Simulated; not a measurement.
Stack of W2NS2 MXene under honeycomb AsN, shifted by two thirds of the diagonal in a perpendicular field. The cell holds 7 atoms: 2 S, 2 W, 2 N and 1 As. Cell: a = 2.865 Å, b = 2.865 Å, c = 27.798 Å, α = 90.0°, β = 90.0°, γ = 120.0°. Regions: layer 1: W2NS2 MXene, 5 atoms (2 S, 2 W and 1 N); layer 2: honeycomb AsN, 2 atoms (1 N and 1 As). Vacuum lies along c. The calculation used plane-wave DFT, RPBE-D3(BJ), built-in PAW (and 1 further level or step), with cutoff 420 eV, 18×18×1 k-mesh, smearing width 0.05 eV, 2 layers in one of its runs. The gap without field is none. The work function, upper face is 3.66 eV, the step between the vacuum levels is -1.02 eV and the equivalent conductor thickness, atoms held is 12.3 Å. It took 9 runs, 31 min in all on 2 threads of Arm Neoverse N1, shared host (the runs of this entry). The induced dipole equals that of a perfect conductor 12.25 Å thick, while the outer atoms lie 9.80 Å apart. The two faces differ: the vacuum level above lies 1.02 eV lower than the one below. This run has no spin polarisation although its electron count is odd. The program's warnings: xc potential rough in thin density. There is no gap over 0.03 eV, with or without the field. The main runs have no spin polarisation; a magnetic state could lie lower and would change these results. Spin-orbit coupling is left out, which matters for the bands of elements this heavy. RPBE with D3(BJ) overbinds, and the relaxed cell is some per cent too small. The MXene's terminations sit over the metal atoms of its far layer; the site over carbon or nitrogen, which some compounds prefer, was not run.

[Hosts, paths, dates, database ids (printed as entryN), source tags and the programs' standing remarks are cut or masked in the printed files.]

[Maps of the electrostatic potential energy from the program leave out the sawtooth potential of an applied field or a dipole correction, so their vacuum need not be flat; planar profiles and work functions include it.]
